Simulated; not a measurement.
# One crystal, many levels of theory: MoS2/MoS2 (multilayer of trigonal-prismatic sheets)

Which level of theory is worth its cost for the gap of MoS2/MoS2 (multilayer of trigonal-prismatic sheets)?

Method: density functionals, hybrids and G0W0, plane waves, PAW.

### 1. Starting point

The cell holds 6 atoms: 2 Mo and 4 S. Its edges and angles: a = 3.152 Å, b = 3.152 Å, c = 41.600 Å, α = 90.0°, β = 90.0°, γ = 120.0°. Regions: layer 1 (MoS2), 3 atoms (1 Mo and 2 S); layer 2 (MoS2), 3 atoms (1 Mo and 2 S). Vacuum lies along c.

The structure was relaxed with PBE-D3(BJ). The runs that relaxed it are not among those shown. The default PAW set here is soft_2. Its files were made with PBE. The Coulomb interaction is cut off across the vacuum.

### 2. PBE on the 9×9×1 mesh

The cheap functional maps the bands first; the places of the edges decide which points the dearer methods must see.

This step: DFT, PBE, plane waves, PAW.

File input.yaml:

```yaml
crystal:
  lattice:
    - [3.1517644627, 0.0, 0.0]
    - [-1.5758822313, 2.7295080914, 0.0]
    - [0.0, 0.0, 41.6]
  atoms:
    - { symbol: Mo, position: [0.3333333333, 0.6666666667, 0.4271354801] }
    - { symbol: S, position: [0.6666666667, 0.3333333333, 0.4647836221] }
    - { symbol: S, position: [0.6666666667, 0.3333333333, 0.3894521398] }
    - { symbol: Mo, position: [0.6666666667, 0.3333333333, 0.5728645199] }
    - { symbol: S, position: [0.3333333333, 0.6666666667, 0.6105478602] }
    - { symbol: S, position: [0.3333333333, 0.6666666667, 0.5352163779] }
  periodic: [true, true, false]
kpoints:
  mp_grid: { grid: [9, 9, 1] }
  band_path:
    path:
      - [0, 0, 0]
      - [0.5, 0, 0]
      - [0.3333333333333, 0.3333333333333, 0]
      - [0, 0, 0]
    npoints: 10
hamiltonian:
  xc: pbe
scf:
  occupations: { method: fermi_dirac, width: 0.02 }
  n_extra_bands: 6
output:
  eigenvalues: true
  write_density: true
  write_potential: true
  elf: true
  volumetric_format: npy
```

Run with:

```bash
dft run input.yaml --threads 3 --pin off --max-ram 92160MiB --backend cuda --events-out ev --progress --plain --runs-dir out --devices 1 --max-vram 13GiB  # rebuilt from the run's record
```

Numbers of over 12 decimals in the logs are rounded to 6 here.

The program printed:

```text
scf.n_extra_bands = 6 over 26 filled bands (N_el = 52.0): the run solves 32 bands
GPUs: using 1 of 1 available (devices: 1).
Engine: dft, x86_64-unknown-linux-gnu
Pseudopotentials: kind: paw
Pseudopotential: Mo, paw, valence charge 14, recommended cutoff 420 eV (normal), Mo.paw
Pseudopotential: S, paw, valence charge 6, recommended cutoff 420 eV (normal), S.paw
Functional definition: PBE
  parameter kappa = 0.804
  parameter beta = 0.066725
  exchange = pbe_x(kappa = kappa, mu = beta*pi^2/3)
  correlation = pbe_c(beta = beta)
device memory: the entry about to start is reckoned to put 3.1 GiB on a device that reports 28.4 GiB free (of which the cap on the GPU budget leaves the run 13.0 GiB)
GPU FFT provider: cuFFT
GPU libraries: cuBLAS 13.8.2, cuFFT 12.4.0, cuSOLVER 12.3.4
Crystal: 6 atoms, lattice volume = 357.875 Å³
Basis set: ecut = 420 eV, 6919 PW (Γ)
Bands: 32, of which v1, the nominal top of the filled ones, is band 26 counted from 1 (25 counted from 0)
Symmetry: 12 space group operations
Space group: P-3m1 (ITA 164), of the structure as read, at distance tolerance 7.1e-5 Å
k-points: 12 of 81
Non-local potential: Mo, projectors of the file, l = 0: 3, l = 1: 2, l = 2: 2, l = 3: 1
Non-local potential: S, projectors of the file, l = 0: 2, l = 1: 2, l = 2: 2
PAW form: soft (Blöchl's): semilocal exchange-correlation on the pseudo side does not see the compensation charge
PAW one-centre angular grid: Mo, 590 points (default); XC on 64 Gauss nodes
PAW one-centre angular grid: S, 110 points (default); XC on 64 Gauss nodes
Initial density: superposition of atomic densities (neutral atoms: chi_scale 0, normalization atom), corrected by the library's trained network
Initial wavefunctions: pseudopotential atomic-orbital guess
GPU buffer pool allocated for 165888 grid points (all kernels)
GPU transforms: local potential and band sums: pruned to the plane-wave sphere, on 24×24×288
Functional: x = pbe(κ = 0.804, μ = 0.219515), c = pbe(β = 0.066725)
SCF iter   1: F=—  HF=-13525.538443 eV  |F-HF|=—  |Δ(HF+E_count)|=         —  Δρ=3.22e-3  dr2=8.38e-2  ethr=1.77e-3  ⟨swp⟩=15.8  Hψ=3123  notcnv=0
preconditioner: auto → Resta (q_TF=auto, 1.978 Å⁻¹)  ε∞=3.3  [insulator: Δε(μ)=1.255 eV  Ē_g=7.787 eV  σ=0.020 eV  W_gap=1.00  n_scr=26 (ndim 8)  ℏωp=11.8 eV  f_vac=0.691  D(μ)=0.00/eV (n_scr^D=0)  ε∞_Penn≈3.3  vacuum switching on, ρ_ref=4.4e-3 e/Å³]
SCF iter   2: F=—  HF=-13525.549805 eV  |F-HF|=—  |Δ(HF+E_count)|=   1.14e-2  Δρ=2.31e-3  dr2=8.35e-2  ethr=1.61e-4  ⟨swp⟩=4.8  Hψ=942  notcnv=0
SCF iter   3: F=—  HF=-13525.543743 eV  |F-HF|=—  |Δ(HF+E_count)|=   6.06e-3  Δρ=1.47e-3  dr2=1.96e-3  ethr=1.61e-4  ⟨swp⟩=2.8  Hψ=623  notcnv=0
SCF iter   4: F=—  HF=-13525.547735 eV  |F-HF|=—  |Δ(HF+E_count)|=   3.99e-3  Δρ=3.01e-4  dr2=8.37e-4  ethr=3.76e-6  ⟨swp⟩=3.5  Hψ=1046  notcnv=0
SCF iter   5: F=—  HF=-13525.547807 eV  |F-HF|=—  |Δ(HF+E_count)|=   7.12e-5  Δρ=8.12e-5  dr2=7.84e-5  ethr=1.61e-6  ⟨swp⟩=2.8  Hψ=685  notcnv=0
SCF iter   6: F=—  HF=-13525.547984 eV  |F-HF|=—  |Δ(HF+E_count)|=   1.77e-4  Δρ=3.73e-5  dr2=4.99e-6  ethr=1.51e-7  ⟨swp⟩=3.2  Hψ=727  notcnv=0
SCF iter   7: F=—  HF=-13525.547988 eV  |F-HF|=—  |Δ(HF+E_count)|=   4.38e-6  Δρ=1.68e-5  dr2=4.54e-6  ethr=9.59e-9  ⟨swp⟩=3.2  Hψ=856  notcnv=0
SCF iter   8: F=—  HF=-13525.547987 eV  |F-HF|=—  |Δ(HF+E_count)|=   4.95e-7  Δρ=5.65e-6  dr2=6.13e-7  ethr=8.74e-9  ⟨swp⟩=2.5  Hψ=615  notcnv=0
SCF iter   9: F=-13525.547987 eV  HF=-13525.547987 eV  |F-HF|=8.60e-9  |Δ(HF+E_count)|=   5.25e-8  Δρ=9.49e-7  dr2=1.03e-8  ethr=1.92e-10  ⟨swp⟩=4.7  Hψ=1723  notcnv=0
SCF 1 converged in 9 iterations: F = -13525.547987 eV  dr2 = 1.03e-8
[...]
device memory: the entry about to start is reckoned to put 3.9 GiB on a device that reports 28.2 GiB free (of which the cap on the GPU budget leaves the run 13.0 GiB)
NSCF: frozen V_eff on 31 k-points
WARN: The output density's exchange-correlation potential varies sharply where the density is thin. Do not read a vacuum level from v_tot or v_xc, or from such a field of the output density. On a cell that repeats whose density bears no net charge and no dipole along the vacuum's axis use v_es (v_loc + v_h of the components); under efield.dipole_correction with no amplitude use v_es + v_field, which holds any externa [...]
SCF converged after 9 iterations
Free energy (F): -13525.547987 eV
Harris-Foulkes:  -13525.547987 eV  (|F-HF|=8.60e-9)
Internal energy: -13525.547987 eV  (E = F + TS)
E sigma→0 (E₀):  -13525.547987 eV
Fermi energy:    -4.811568 eV
--- Per-component energies (eV) ---
  E_band       = -1152.420479
  E_kinetic    = 1313.402535
  E_local      = -192783.511274  (includes V_loc(G=0)·N_el)
  E_nonlocal   = 398.407388
  E_hartree    = 95518.402618
  E_xc         = -757.540165
  E_vxc        = -810.718047  (∫ρ·V_xc dr)
  E_paw        = -8803.141590  (= ΣΔE_a)
  E_vpaw       = -306.784168  (= ΣTr[D̂ρ^β])
  E_aug_tail   = 0.000080  (compensation charges beyond the density's cutoff)
  E_ewald      = 91588.432421
  E_smearing   = -0.000000  (= −TS)
  E_closure    = 0.000000  (closes the sum)
  Σ components = -13525.547987   (vs F -13525.547987, Δ=0.00e0)
--- Band table (eV; the first three rows and the last of 12) ---
  k-point 0: bands = [... 22 lower, -7.3618, -7.2087, -6.1878, -5.4267, -3.1040, -3.1040, -3.0805, -3.0805, ... 2 higher]
  k-point 1: bands = [... 22 lower, -7.1944, -6.7828, -6.2257, -5.7057, -3.3175, -3.2844, -3.2798, -3.1388, ... 2 higher]
  k-point 2: bands = [... 22 lower, -7.3543, -6.9723, -6.5659, -6.4818, -3.8801, -3.5171, -3.5075, -3.3712, ... 2 higher]
  k-point 11: bands = [... 22 lower, -8.0710, -8.0710, -5.9817, -5.8822, -4.1393, -4.1393, -3.2096, -2.6221, ... 2 higher]
```

The job ended after 10 s (1 × NVIDIA H100 80GB HBM3 (shared by 6 runs) with 3 threads of AMD EPYC 7R13 (Zen 3), shared host; peak memory 0.99 GiB; 12 s of CPU time).

Numbers from this step:

| Property | Result |
| --- | --- |
| filled bands | 26 |
| gap | 1.214 eV |
| valence top at | Γ |
| conduction bottom at | k = (0.167, 0.167, 0.000) |
| least direct gap | 1.743 eV |
| cell height | 41.60 Å |
| thickness between outer atoms | 9.198 Å |
| ionisation potential (top face) | 5.427 eV |
| electron affinity (top face) | 4.213 eV |

The gap is indirect, with the least direct gap 0.53 eV higher.

### 3. PBE+SOC on the 9×9×1 mesh

The many-body steps leave out spin-orbit coupling, so its effect is taken from a two-component run, with twice the bands.

This step: DFT, PBE with spin-orbit coupling, plane waves, PAW.

Edit input.yaml of step 2 so:

```diff
@@ -17,7 +17,7 @@
     path:
-      - [0, 0, 0]
-      - [0.5, 0, 0]
-      - [0.3333333333333, 0.3333333333333, 0]
-      - [0, 0, 0]
-    npoints: 10
+      - [0.0, 0.0, 0.0]
+      - [0.5, 0.0, 0.0]
+      - [0.3333333333, 0.3333333333, 0.0]
+      - [0.1666666667, 0.1666666667, 0.0]
+    npoints: 1
 hamiltonian:
@@ -26,3 +26,6 @@
   occupations: { method: fermi_dirac, width: 0.02 }
-  n_extra_bands: 6
+  n_extra_bands: 12
+magnetization:
+  noncollinear: true
+  spin_orbit: true
 output:
```

The program printed:

```text
[...]
GPUs: using 1 of 1 available (devices: 1).
[...]
non-collinear run that drives no moment, with spin-orbit: no starting moment large enough to seed its density (crystal.atoms[].spin), no starting occupations that ask for one, no magnetisation constraint and no magnetic field, so the semilocal B_xc is pinned to zero
[...]
GPU FFT provider: cuFFT
GPU libraries: cuBLAS 13.8.2, cuFFT 12.4.0, cuSOLVER 12.3.4
Crystal: 6 atoms, lattice volume = 357.875 Å³
Basis set: ecut = 420 eV, 6919 PW (Γ)
Bands: 64, of which v1, the nominal top of the filled ones, is band 52 counted from 1 (51 counted from 0)
Symmetry: 12 space group operations + 12 with time reversal
[...]
k-points: 12 of 81
Projection manifold: j_resolved (fully-relativistic pseudo-atomic orbitals)
[...]
GPU buffer pool allocated for 165888 grid points (all kernels)
[...]
site 1: m = (+0.0000, +0.0000, +0.0000) μB, |m| = 0.0000 μB  (R = 0.99 Å)
  site 2: m = (+0.0000, +0.0000, +0.0000) μB, |m| = 0.0000 μB  (R = 0.99 Å)
  site 3: m = (+0.0000, +0.0000, +0.0000) μB, |m| = 0.0000 μB  (R = 0.99 Å)
  site 4: m = (+0.0000, +0.0000, +0.0000) μB, |m| = 0.0000 μB  (R = 0.99 Å)
  site 5: m = (+0.0000, +0.0000, +0.0000) μB, |m| = 0.0000 μB  (R = 0.99 Å)
Free energy (F): -13527.904938 eV
[...]
Internal energy: -13527.904938 eV  (E = F + TS)
E sigma→0 (E₀):  -13527.904938 eV
Fermi energy:    -4.810860 eV
[...]
--- Band table (eV; the first three rows and the last of 12) ---
  k-point 0: bands = [... 48 lower, -6.1820, -6.1820, -5.4228, -5.4228, -3.1448, -3.1448, -3.1222, -3.1222, ... 8 higher]
  k-point 1: bands = [... 48 lower, -6.2210, -6.2210, -5.7026, -5.7026, -3.3335, -3.3335, -3.2893, -3.2893, ... 8 higher]
  k-point 2: bands = [... 48 lower, -6.5625, -6.5625, -6.4788, -6.4788, -3.8818, -3.8818, -3.5319, -3.5319, ... 8 higher]
  k-point 11: bands = [... 48 lower, -6.0187, -6.0187, -5.8419, -5.8419, -4.1423, -4.1423, -4.1400, -4.1400, ... 8 higher]
[key lines of the parts left out:]
SCF converged after 11 iterations
Magnetization: |M| = 0.0000 μB,  M = (+0.0000, +0.0000, +0.0000) μB
```

Run time: 9.3 s. Hardware: 1 × NVIDIA H100 80GB HBM3 (shared by 6 runs) with 3 threads; peak memory 1.2 GiB; 20 s of CPU time.

This step gave:

* gap: 1.207 eV
* valence top at: Γ
* conduction bottom at: k = (0.167, 0.167, 0.000)
* least direct gap: 1.700 eV
* cell height: 41.60 Å
* thickness between outer atoms: 9.198 Å
* ionisation potential (top face): 5.423 eV
* electron affinity (top face): 4.216 eV

The gap stands −0.01 eV against PBE.

### 4. HSE06 on the 9×9×1 mesh

The screened hybrid is the usual rung above semilocal functionals: a quarter of exact exchange, cut off beyond a few ångström.

This step: DFT, HSE06, plane waves, PAW.

Edit input.yaml of step 3 so:

```diff
@@ -23,9 +23,6 @@
 hamiltonian:
-  xc: pbe
+  xc: hse06
 scf:
-  occupations: { method: fermi_dirac, width: 0.02 }
-  n_extra_bands: 12
-magnetization:
-  noncollinear: true
-  spin_orbit: true
+  occupations: { method: fixed }
+  n_extra_bands: 6
 output:
```

The program printed:

```text
[...]
GPUs: using 1 of 1 available (devices: 1).
[...]
davidson cushion auto → on  (no smearing: the cushion is to keep the highest requested band from converging to the state above it; pin scf.eigensolver.cushion to override)
[...]
GPU FFT provider: cuFFT
GPU libraries: cuBLAS 13.8.2, cuFFT 12.4.0, cuSOLVER 12.3.4
Crystal: 6 atoms, lattice volume = 357.875 Å³
Basis set: ecut = 420 eV, 6919 PW (Γ)
[...]
k-point 0: bands = [... 22 lower, -7.9833, -7.9181, -6.6981, -5.8770, -2.8022, -2.8022, -2.7733, -2.7733, ... 2 higher]
  k-point 1: bands = [... 22 lower, -7.8522, -7.4359, -6.7527, -6.1863, -3.0647, -2.9999, -2.9816, -2.8678, ... 2 higher]
  k-point 2: bands = [... 22 lower, -8.0705, -7.6624, -7.1378, -7.0386, -3.6881, -3.2942, -3.2936, -3.1418, ... 2 higher]
  k-point 11: bands = [... 22 lower, -8.9022, -8.9022, -6.4101, -6.3038, -4.0906, -4.0906, -2.8913, -2.2346, ... 2 higher]
  the weakly bound empty levels are not read free of the cell's end (exact_exchange)
[key lines of the parts left out:]
Free energy (F): -13531.597700 eV
Fermi energy:    -5.876980 eV
```

Run time: 27 s. Hardware: 1 × NVIDIA H100 80GB HBM3 (shared by 6 runs) with 3 threads; peak memory 1.9 GiB; 50 s of CPU time.

Numbers from this step:

| Property | Result |
| --- | --- |
| gap | 1.786 eV |
| valence top at | Γ |
| conduction bottom at | K |
| least direct gap | 2.213 eV |
| ionisation potential (top face) | 5.877 eV |
| electron affinity (top face) | 4.091 eV |

The gap stands +0.57 eV against PBE, and the conduction bottom moves to (0.333, 0.333, 0.000).

### 5. G0W0@PBE, 9×9×1 mesh, 475 empty bands, screening to 70 eV

Now the one-shot GW correction: screening in the RPA, then the self-energy of the levels asked for.

This step: G0W0 on PBE, plane waves, PAW.

Edit input.yaml of step 4 so:

```diff
@@ -15,19 +15,12 @@
   mp_grid: { grid: [9, 9, 1] }
-  band_path:
-    path:
-      - [0.0, 0.0, 0.0]
-      - [0.5, 0.0, 0.0]
-      - [0.3333333333, 0.3333333333, 0.0]
-      - [0.1666666667, 0.1666666667, 0.0]
-    npoints: 1
 hamiltonian:
-  xc: hse06
+  xc: pbe
 scf:
   occupations: { method: fixed }
-  n_extra_bands: 6
-output:
-  eigenvalues: true
-  write_density: true
-  write_potential: true
-  elf: true
-  volumetric_format: npy
+  convergence: { dr2_threshold: 1.0e-10 }
+gw:
+  n_empty_bands: 475
+  ecut_chi: 70.0
+  qp_bands: [v2, c2]
+  qp_kpoints: band_edges
+  screening: { model: contour_deformation }
```

The program printed:

```text
GPUs: using 1 of 1 available (devices: 1).
[...]
GPU FFT provider: cuFFT
GPU libraries: cuBLAS 13.8.2, cuFFT 12.4.0, cuSOLVER 12.3.4
Crystal: 6 atoms, lattice volume = 357.875 Å³
Basis set: ecut = 420 eV, 6919 PW (Γ)
Bands: 32, of which v1, the nominal top of the filled ones, is band 26 counted from 1 (25 counted from 0)
[... 1 set-up line as in the run before ...]
[...]
k-points: 12 of 81
[...]
1    28     -3.2843   -13.7315    -4.0373   -18.4998  0.7328    -2.5391    -2.5533  root
[...]
11    25     -5.9816   -19.1120     0.5522   -18.6917  0.7308    -5.8500    -5.8497  root
    11    26     -5.8821   -19.3397     0.5164   -18.9793  0.7308    -5.7265    -5.7261  root
    11    27     -4.1392   -16.2177    -3.6063   -20.5855  0.7276    -3.3646    -3.3777  root
    11    28     -4.1392   -16.2177    -3.6063   -20.5855  0.7276    -3.3646    -3.3777  root
[key lines of the parts left out:]
SCF converged after 12 iterations
Free energy (F): -13525.547987 eV
Fermi energy:    -5.426601 eV
```

The job ended after 2 min (1 × NVIDIA H100 80GB HBM3 (shared by 6 runs) with 3 threads; peak memory 2.5 GiB; 3.6 min of CPU time).

Numbers from this step:

* bands summed: 501
* plane waves in the screening matrix: 465
* G0W0 gap on the mesh: 1.836 eV
* k of the valence top: 0, 0, 0
* k of the conduction bottom: 0.1111, 0.2222, 0
* starting gap on the mesh: 1.285 eV
* least direct G0W0 gap on the computed points: 2.348 eV

The gap on the mesh goes from 1.29 eV to 1.84 eV, a correction of +0.55 eV. Between the two edge states, bare exchange in place of the xc potential would open the gap by 5.04 eV, and correlation takes back 4.49 eV. The start differs from the 1.21 eV found before because this mesh misses an edge.

### 6. The ladder

Times are wall times on 1 × NVIDIA H100 80GB HBM3 (shared by 6 runs) with 3 threads of AMD EPYC 7R13 (Zen 3), shared host, good to a factor of about two. G0W0 rows are gaps on the mesh, lowered by the amount that the mesh misses the start's edges, a rough step that assumes the same correction there, and left as they are where G0W0 moved an edge. Each GW time includes its own self-consistent start, and the row with a band path holds that path's cost.

```tsv
level	mesh	empty bands, cutoff	gap (eV)	least direct gap (eV)	time
PBE	9×9×1	-	1.21	1.74	10 s
PBE+SOC	9×9×1	-	1.21	1.70	9.3 s
HSE06	9×9×1	-	1.79	2.21	27 s
G0W0@PBE	9×9×1	475, 70 eV	1.76	-	2 min
```

### 7. What came out

| Item | Value |
| --- | --- |
| PBE | 1.21 eV |
| PBE+SOC | 1.21 eV |
| HSE06 | 1.79 eV |
| G0W0@PBE | 1.76 eV (501 bands) |
| how G0W0 is read | gap on the mesh, lowered by the amount that the mesh misses the start's edges, a rough step that assumes the same correction there |
| known limits | not at the basis limit; coarse mesh for a sheet; no spin-orbit coupling |

In words: The lowest rung within 0.25 eV of G0W0@PBE is HSE06 (1.79 eV). Of the functionals, HSE06 lies nearest G0W0@PBE (+0.02 eV), at 0.22 times its time. Spin-orbit coupling changes the PBE gap by −0.006 eV; only rows marked SOC hold it. Bands and cutoff are finite, so the gap is not at the basis limit. The miss can reach some tenths of an eV and take either sign; the mesh is an error of its own. The mesh in the plane is coarse for a sheet; gap and any exciton binding can still move on denser ones.

[Paths, hosts, dates, memory and timing lines, banners, echoed tables and standing remarks are left out of the program output.]

[Logs are printed without paths, hosts, clocks, repeated set-up lines and the standing remarks that a program may print on its own settings, such as how far it seeks lower states.]

[Runs of the session that timed out or met a known fault of the program may be left out.]

[Cells called generated may have been cut or substituted from an entry of the Crystallography Open Database or the Materials Project.]

[Hosts, paths, dates, database ids (printed as entryN), source tags and the programs' standing remarks are cut or masked in the printed files.]
